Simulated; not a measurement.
# Puckered SnSe bilayer (AB) in a perpendicular field, part 2 of 5

What dipole does a perpendicular field induce in the puckered SnSe bilayer (AB), and does the gap follow? A positive field points along +c.

Plane-wave DFT, PBE-D3(BJ), built-in PAW (the session's first sound run).

So far. Step 2 (Relaxation): The lattice constant a goes from 4.400 to 4.392 Å.

### 3. Atoms held, field 0, start network

A sawtooth potential applies the field, turning back in the middle of the vacuum. With the dipole correction the typed value is the field outside the slab. The induced dipole is small, so the SCF threshold is tight.

The cell differs from the one that the last finished run ended in (c 48.187 → 26.663 Å).

input.yaml reads:

```yaml
crystal:
  lattice:
    - [4.3920408473, 0.0, 0.0]
    - [0.0, 4.2405261388, 0.0]
    - [0.0, 0.0, 26.6627953987]
  atoms:
    - { symbol: Sn, position: [0.0319653485, 0.0, 0.3375490028] }
    - { symbol: Se, position: [0.4662769914, 0.5, 0.3454657615] }
    - { symbol: Se, position: [0.9676376701, 0.0, 0.4392954106] }
    - { symbol: Sn, position: [0.53411999, 0.5, 0.4475310037] }
    - { symbol: Sn, position: [0.03411999, 0.5, 0.5524689963] }
    - { symbol: Se, position: [0.4676376701, 0.0, 0.5607045894] }
    - { symbol: Se, position: [0.9662769914, 0.5, 0.6545342385] }
    - { symbol: Sn, position: [0.5319653485, 0.0, 0.6624509972] }
kpoints:
  mp_grid: { grid: [10, 10, 1] }
  band_path:
    path:
      - [0, 0, 0]
      - [0.5, 0, 0]
      - [0.5, 0.5, 0]
      - [0, 0, 0]
      - [0, 0.5, 0]
      - [0.5, 0.5, 0]
    npoints: 16
hamiltonian:
  xc: pbe
  dispersion: d3bj
scf:
  occupations: { method: fermi_dirac, width: 0.02585 }
  convergence: { dr2_threshold: 1.0e-10 }
efield:
  axis: 3
  dipole_correction: true
  ramp_position: 0.97
  ramp_width: 0.06
  amplitude: 0
output:
  dos: { projected: true, e_range: [-6, 5] }
  bader: true
  write_potential: true
  write_density: true
  volumetric_format: npy
  elf: true
```

The run is started by

```
$ dft run input.yaml --threads 4 --pin off --max-ram 12288MiB --backend cpu --events-out ev --progress --plain --runs-dir out
```

Numbers of over 12 decimals in the logs are rounded to 6 here.

What it wrote:

```text
[...]
Crystal: 8 atoms, lattice volume = 496.583 Å³
Basis set: ecut = 420 eV, 9693 PW (Γ)
Bands: 72, of which v1, the nominal top of the filled ones, is band 60 counted from 1 (59 counted from 0)
Symmetry: 2 space group operations
k-points: 36 of 100 (time reversal used)
[...]
SCF iter   1: F=—  HF=-45978.797186 eV  |F-HF|=—  |Δ(HF+E_count)|=         —  Δρ=1.05e-3  dr2=1.47e-2  ethr=1.77e-3  p=0.000 e·Å  D=1.70e-13 V/Å  ΔV_dip=-0.00 eV  dr2_dipole=4.43e-9  V_vac-E_F(+/−)=4.05/4.05 eV  ⟨swp⟩=7.7  Hψ=10560  notcnv=0  defer=19
efield: sawtooth ramp at fractional position 0.9700 (set: `efield.ramp_position`, or a place that a band, a saddle search or an elastic batch's reference lends), width 0.0600; the density the first Hamiltonian is built on has a dipole p = 0.000 e·Å; the dipole correction subtracts the counter field D = 1.70e-13 V/Å, which shifts the + side's vacuum level by -0.00 eV against the − side's; the planar-averaged density in the ramp window peaks in size at 3.2e-6 e/Å³
[...]
SCF iter   2: F=—  HF=-45978.795993 eV  |F-HF|=—  |Δ(HF+E_count)|=   1.19e-3  Δρ=6.10e-4  dr2=1.77e-2  ethr=1.22e-5  p=-0.000 e·Å  D=-1.53e-5 V/Å  ΔV_dip=0.00 eV  dr2_dipole=7.11e-8  V_vac-E_F(+/−)=4.07/4.07 eV  ⟨swp⟩=3.3  Hψ=5898  notcnv=0  defer=202
[...]
SCF iter  13: F=-45978.794606 eV  HF=-45978.794606 eV  |F-HF|=7.28e-12  |Δ(HF+E_count)|=  1.46e-11  Δρ=2.35e-8  dr2=8.68e-12  ethr=1.00e-12  p=-0.000 e·Å  D=-2.21e-8 V/Å  ΔV_dip=0.00 eV  dr2_dipole=7.43e-14  V_vac-E_F(+/−)=3.95/3.95 eV  ⟨swp⟩=2.0  Hψ=4896  notcnv=0
SCF 1 converged in 13 iterations: F = -45978.794606 eV  dr2 = 8.68e-12
[...]
NSCF: frozen V_eff on 81 k-points
efield: sawtooth ramp at fractional position 0.9700 (kept from the solve that this one continues, or follows in the run), width 0.0600; the density the first Hamiltonian is built on has a dipole p = -0.000 e·Å; the dipole correction subtracts the counter field D = -2.21e-8 V/Å, which shifts the + side's vacuum level by +0.00 eV against the − side's; the planar-averaged density in the ramp window peaks in size at 2.5e-6 e/Å³
WARN: The output density's exchange-correlation potential varies sharply where the density is thin. Do not read a vacuum level from v_tot or v_xc, or from such a field of the output density. On a cell that repeats whose density bears no net charge and no dipole along the vacuum's axis use v_es (v_loc + v_h of the components); under efield.dipole_correction with no amplitude use v_es + v_field, which holds any externa [...]
SCF converged after 13 iterations
Free energy (F): -45978.794606 eV
[...]
Internal energy: -45978.794606 eV  (E = F + TS)
E sigma→0 (E₀):  -45978.794606 eV
Fermi energy:    1.777498 eV
Dipole field:    D = 0.000000 V/Å  (p = 0.000001 e·Å, saw-weighted, corrected)
Work function:   Φ+ = 3.9484 eV   Φ− = 3.9484 eV
Levels:          The Fermi level and band energies are counted from a zero that moves with the ramp; work functions are not
[...]
--- Band table (eV; the first three rows and the last of 36) ---
  k-point 0: bands = [... 56 lower, -0.3356, -0.3257, 0.8484, 0.9397, 2.4023, 3.9813, 4.2829, 4.5161, ... 8 higher]
  k-point 1: bands = [... 56 lower, -0.2512, -0.1549, 0.8402, 0.8934, 2.4430, 4.0046, 4.3402, 4.5968, ... 8 higher]
  k-point 2: bands = [... 56 lower, 0.1554, 0.1650, 0.7237, 0.7948, 2.6054, 3.7307, 3.7619, 4.0316, ... 8 higher]
  k-point 35: bands = [... 56 lower, -0.3357, -0.3357, -0.2504, -0.2504, 4.2184, 4.2184, 4.3934, 4.3934, ... 8 higher]
--- Bader charges: 8 sites ---
  site symbol  charge [e]  shift [e]
     0     Sn      0.8417     0.0003
     1     Se     -0.8414     0.0003
     2     Se     -0.8353     0.0004
     3     Sn      0.8350     0.0003
     4     Sn      0.8350     0.0003
     5     Se     -0.8353     0.0004
     6     Se     -0.8414     0.0003
     7     Sn      0.8417     0.0003
  estimated error of the sums over rays = 4.3e-4 e
```

It took 46 s on 4 threads of Intel Xeon 6975P-C (Granite Rapids), shared host; peak memory 2.4 GiB.

This step gave:

```
gap on the k-mesh                  : 1.076 eV
dipole along the normal            : 5.78e-7 e·Å
gap along the path                 : 0.8928 eV
smallest direct gap along the path : 0.8928 eV
ionisation energy, upper face      : 4.405 eV
electron affinity, upper face      : 3.512 eV
gap, the smaller of path and mesh  : 0.8928 eV
```

Running mean over a fixed 2.5 Å (it still follows the layers) of the planar mean; the ramp of the sawtooth is left out. Electron's electrostatic potential energy less the Fermi level against z:

```
z (Å)  electron's electrostatic potential energy less the Fermi level (eV)
  3.5                                                                 3.95
  4.0                                                                 3.95
  4.5                                                                 3.95
  5.0                                                                 3.95
  5.5                                                                 3.94
  6.0                                                                 3.90
  6.5                                                                 3.75
  7.0                                                                 3.14
  7.5                                                                 1.73
  8.0                                                                0.168
  8.5                                                                -1.53
  9.0                                                                -2.39
  9.5                                                                -2.29
 10.0                                                                -2.09
 10.5                                                                -2.27
 11.0                                                                -2.10
 11.5                                                                -2.39
 12.0                                                                -2.47
 12.5                                                                -1.73
 13.0                                                                -1.09
 13.5                                                                -1.07
 14.0                                                                -1.42
 14.5                                                                -2.33
 15.0                                                                -2.48
 15.5                                                                -2.14
 16.0                                                                -2.23
 16.5                                                                -2.16
 17.0                                                                -2.17
 17.5                                                                -2.43
 18.0                                                                -1.95
 18.5                                                               -0.392
 19.0                                                                 1.23
 19.5                                                                 2.74
 20.0                                                                 3.63
 20.5                                                                 3.87
 21.0                                                                 3.93
 21.5                                                                 3.94
 22.0                                                                 3.95
 22.5                                                                 3.95
 23.0                                                                 3.95
 23.5                                                                 3.95
```

The density of states has structure finer than the step of the table below, so its rows give means over 0.2 eV, whole bins alone (the curve runs from -6 to 2.41 eV). Peaks (eV: height): -3.79: 8.21, -3.24: 7.90, -2.17: 9.74, -1.95: 9.57, -1.04: 12.3, 0.92: 10.1, 2.35: 8.22.

Density of states against energy, zero at the Fermi level of the run, which the smearing sets inside the gap; means over each step:

```
energy (eV)  density of states (states/eV a cell)
       -5.8                                 0.772
       -5.6                                 0.511
       -5.4                                0.0306
       -5.2                                     0
       -5.0                                  1.41
       -4.8                                  2.48
       -4.6                                  3.39
       -4.4                                  4.00
       -4.2                                  3.20
       -4.0                                  4.19
       -3.8                                  6.47
       -3.6                                  5.89
       -3.4                                  5.68
       -3.2                                  6.96
       -3.0                                  5.69
       -2.8                                  6.75
       -2.6                                  7.08
       -2.4                                  6.57
       -2.2                                  8.68
       -2.0                                  7.87
       -1.8                                  4.30
       -1.6                                  3.87
       -1.4                                  5.91
       -1.2                                  6.02
       -1.0                                  9.81
       -0.8                                  3.35
       -0.6                                 0.562
       -0.4                                     0
       -0.2                                     0
        0.0                                     0
        0.2                                     0
        0.4                                     0
        0.6                                 0.637
        0.8                                  3.40
        1.0                                  5.60
        1.2                                  5.19
        1.4                                  3.87
        1.6                                  4.09
        1.8                                  4.54
        2.0                                  5.69
        2.2                                  6.61
```

Projected DOS per atom over height of the atomic layer and energy from the Fermi level. Layers: SnSe SnSe SnSe SnSe from below.

Ten even steps from '_' (0.00 states/eV) to '@' (0.95 states/eV), each cell a mean:
```
@@####@@
##++++##
++====++
********
::----::
________
________
________
**++++**
%%%%%%%%
++++++++
@@%%%%@@
@@@@@@@@
@@%%%%@@
@@####@@
########
**####**
==++++==
--====--
........
________
..____..
```
Columns: height of the atomic layer (Å) from 9.11 to 17.6 (not evenly spaced); rows upwards: energy from the Fermi level (eV) from -5.96 to 2.41.

Electronic bands along the path, in eV, zero at the Fermi level of the run, which the smearing sets inside the gap:

```
  point  band 57  band 58  band 59  band 60  band 61  band 62  band 63  band 64
      Γ    -2.11    -2.10    -0.93    -0.84     0.62     2.20     2.51     2.74
halfway    -1.46    -1.43    -0.95    -0.93     1.03     1.05     1.96     2.27
      X    -1.14    -1.14    -0.66    -0.66     0.83     0.83     1.24     1.24
halfway    -2.08    -2.08    -1.55    -1.55     1.61     1.61     2.71     2.71
      S    -2.11    -2.11    -2.03    -2.03     2.44     2.44     2.62     2.62
halfway    -1.70    -1.64    -0.93    -0.81     0.90     1.23     1.84     1.94
      Γ    -2.11    -2.10    -0.93    -0.84     0.62     2.20     2.51     2.74
halfway    -1.44    -1.40    -1.13    -1.02     0.97     1.49     1.62     1.95
      Y    -1.12    -1.03    -0.96    -0.92     0.80     0.92     0.97     0.97
halfway    -2.13    -1.81    -1.80    -1.67     1.54     1.74     2.47     2.53
      S    -2.11    -2.11    -2.03    -2.03     2.44     2.44     2.62     2.62
```

ELF in the ca plane at fractional y = 0.000, with atoms of Sn and Se within 0.2 Å of it. It is the smooth field of the valence electrons, not physical close to the nuclei.

Ten even steps from '0' (0.00) to '9' (0.82), each cell a mean:
```
00000000000000258996410134896238972000000000
00000000000000136897543334788779951012221101
00000000000000012567654322478998730146775321
00000000000000000123333211257776311489998742
00000000000000000000010000013432102799889863
00000000000000000000000000000110003898348973
00000000000000000000011100000000003897238973
00000000000000000012222210012221002799778863
00000000000000001344433321246776301479998742
00000000000000024675432332478999730146776411
00000000000000147986300133699899961012332100
00000000000000258986300024797348972000110000
```
Columns run along c (16.0 Å, from fractional 0.04 to 0.64 of the cell), rows up along a (4.4 Å). Atoms in or near the plane, at fractional coordinates: Sn at (0.34, 0.03), Se at (0.44, 0.97), Se at (0.56, 0.47).

Valence density in the ca plane at fractional y = 0.000, with atoms of Sn and Se within 0.2 Å of it. It is the smooth field of the valence electrons, not physical close to the nuclei.

Ten steps, logarithmic in the rise over the least value, from '0' (0 e/Å³) to '9' (29 e/Å³), each cell a mean:
```
00000000000000000001366531126995210000000000
00000000000000000001233311124663100000000000
00000000000000000000111100012322100000110000
00000000000000000000000000001111000012221101
00000000000000000000000000000000000123553211
00000000000000000000000000000000000136985212
00000000000000000000000000000000000136995211
00000000000000000000000000000000000124663211
00000000000000000000112110000110000012322100
00000000000000000001245321112221100001111000
00000000000000000001467631123553100000000000
00000000000000000002478742126995210000000000
```
Columns run along c (16.0 Å, from fractional 0.04 to 0.64 of the cell), rows up along a (4.4 Å). Atoms in or near the plane, at fractional coordinates: Sn at (0.34, 0.03), Se at (0.44, 0.97), Se at (0.56, 0.47).

Electrostatic potential energy in the ca plane at fractional y = 0.000, with atoms of Sn and Se within 0.2 Å of it. With pseudopotentials it is smooth inside the atoms' cores, unlike the true potential.

Ten even steps from '0' (-17 eV) to '9' (6 eV), each cell a mean:
```
99999999999999999984069505611440289999999999
99999999999999999987300037730110599999999999
99999999999999999998754578874114899998889987
99999999999999999999988889998778999985336885
99999999999999999999999999999999999840001573
99999999999999999999999999999999999711440362
99999999999999999999999999999999999711540364
99999999999999999999877789999999999830110586
99999999999999999998632368998889999974125888
99999999999999999986112026885336899998778999
99999999999999999983189704740000699999999999
99999999999999999973299913611440389999999999
```
Columns run along c (16.0 Å, from fractional 0.04 to 0.64 of the cell; values clipped at the 3rd and 97th percentile), rows up along a (4.4 Å). Atoms in or near the plane, at fractional coordinates: Sn at (0.34, 0.03), Se at (0.44, 0.97), Se at (0.56, 0.47).

The gap is 0.89 eV, with the valence edge 4.40 eV and the conduction edge 3.51 eV under the upper vacuum level.

### 4. Single point, field 0.1 V/Å

input.yaml: that of step 3 with these lines changed.

```diff
@@ -34,8 +34,6 @@
   dipole_correction: true
-  ramp_position: 0.97
-  ramp_width: 0.06
-  amplitude: 0
+  ramp_position: 0.9659
+  ramp_width: 0.0683
+  amplitude: 0.1
 output:
-  dos: { projected: true, e_range: [-6, 5] }
-  bader: true
   write_potential: true
@@ -43,2 +41 @@
   volumetric_format: npy
-  elf: true
```

What it wrote:

```text
[...]
Crystal: 8 atoms, lattice volume = 496.583 Å³
Basis set: ecut = 420 eV, 9693 PW (Γ)
Bands: 72, of which v1, the nominal top of the filled ones, is band 60 counted from 1 (59 counted from 0)
Symmetry: 2 space group operations
k-points: 36 of 100 (time reversal used)
[...]
k-point 0: bands = [... 56 lower, -0.3343, -0.3252, 0.8437, 0.9432, 2.4001, 3.9749, 4.2815, 4.5158, ... 8 higher]
  k-point 1: bands = [... 56 lower, -0.2530, -0.1532, 0.8333, 0.8992, 2.4409, 3.9991, 4.3379, 4.5968, ... 8 higher]
  k-point 2: bands = [... 56 lower, 0.1430, 0.1761, 0.7194, 0.7983, 2.6035, 3.7277, 3.7614, 4.0317, ... 8 higher]
  k-point 35: bands = [... 56 lower, -0.3553, -0.3172, -0.2682, -0.2336, 4.2058, 4.2296, 4.3600, 4.4252, ... 8 higher]
[key lines of the parts left out:]
SCF converged after 15 iterations
Free energy (F): -45978.800238 eV
Fermi energy:    1.779137 eV
Dipole field:    D = 0.041050 V/Å  (p = 0.112654 e·Å, saw-weighted, corrected)
```

Elapsed: 39 s, on 4 threads; peak memory 2 GiB; 2.6 min of CPU time.

The dipole is 0.113 e·Å, and the gap 0.891 eV.

### 5. Single point, field -0.1 V/Å

input.yaml: that of step 4 with these lines changed.

```diff
@@ -36,3 +36,3 @@
   ramp_width: 0.0683
-  amplitude: 0.1
+  amplitude: -0.1
 output:
```

What it wrote:

```text
[...]
Crystal: 8 atoms, lattice volume = 496.583 Å³
Basis set: ecut = 420 eV, 9693 PW (Γ)
Bands: 72, of which v1, the nominal top of the filled ones, is band 60 counted from 1 (59 counted from 0)
Symmetry: 2 space group operations
k-points: 36 of 100 (time reversal used)
[...]
k-point 0: bands = [... 56 lower, -0.3342, -0.3251, 0.8439, 0.9434, 2.4003, 3.9751, 4.2817, 4.5159, ... 8 higher]
  k-point 1: bands = [... 56 lower, -0.2528, -0.1530, 0.8335, 0.8993, 2.4411, 3.9993, 4.3381, 4.5970, ... 8 higher]
  k-point 2: bands = [... 56 lower, 0.1431, 0.1762, 0.7196, 0.7984, 2.6037, 3.7279, 3.7616, 4.0318, ... 8 higher]
  k-point 35: bands = [... 56 lower, -0.3552, -0.3170, -0.2680, -0.2334, 4.2060, 4.2297, 4.3601, 4.4254, ... 8 higher]
[key lines of the parts left out:]
SCF converged after 16 iterations
Free energy (F): -45978.800238 eV
Fermi energy:    1.779295 eV
Dipole field:    D = -0.041047 V/Å  (p = -0.112644 e·Å, saw-weighted, corrected)
```

Wall time 39 s (4 threads); peak memory 2 GiB; 2.6 min of CPU time.

The dipole is -0.113 e·Å, and the gap 0.891 eV.

### 6. Single point, field 0.2 V/Å

input.yaml: that of step 5 with these lines changed.

```diff
@@ -36,3 +36,3 @@
   ramp_width: 0.0683
-  amplitude: -0.1
+  amplitude: 0.2
 output:
```

What it wrote:

```text
[...]
Crystal: 8 atoms, lattice volume = 496.583 Å³
Basis set: ecut = 420 eV, 9693 PW (Γ)
Bands: 72, of which v1, the nominal top of the filled ones, is band 60 counted from 1 (59 counted from 0)
Symmetry: 2 space group operations
k-points: 36 of 100 (time reversal used)
[...]
k-point 0: bands = [... 56 lower, -0.3306, -0.3236, 0.8315, 0.9522, 2.3937, 3.9538, 4.2775, 4.5148, ... 8 higher]
  k-point 1: bands = [... 56 lower, -0.2577, -0.1484, 0.8176, 0.9118, 2.4348, 3.9811, 4.3309, 4.5964, ... 8 higher]
  k-point 2: bands = [... 56 lower, 0.1255, 0.1895, 0.7085, 0.8071, 2.5979, 3.7195, 3.7597, 4.0316, ... 8 higher]
  k-point 35: bands = [... 56 lower, -0.3759, -0.2996, -0.2869, -0.2178, 4.1920, 4.2396, 4.3250, 4.4556, ... 8 higher]
[key lines of the parts left out:]
SCF converged after 16 iterations
Free energy (F): -45978.817136 eV
Fermi energy:    1.782784 eV
Dipole field:    D = 0.082103 V/Å  (p = 0.225315 e·Å, saw-weighted, corrected)
```

It took 40 s on 4 threads; peak memory 2 GiB; 2.6 min of CPU time.

The dipole is 0.225 e·Å, and the gap 0.887 eV.

(Part 2 of 5 ends here.)

[Logs are printed without paths, hosts, clocks, repeated set-up lines and the standing remarks that a program may print on its own settings, such as how far it seeks lower states.]

[Hosts, paths, dates, database ids (printed as entryN), source tags and the programs' standing remarks are cut or masked in the printed files.]

[Maps of the electrostatic potential energy from the program leave out the sawtooth potential of an applied field or a dipole correction, so their vacuum need not be flat; planar profiles and work functions include it.]

[The density of states shown here was stored with 400 of the rows of the run's finer table, so its peaks can read low, often by over a quarter, or be missed, and its means over a window can be off by a tenth or more.]
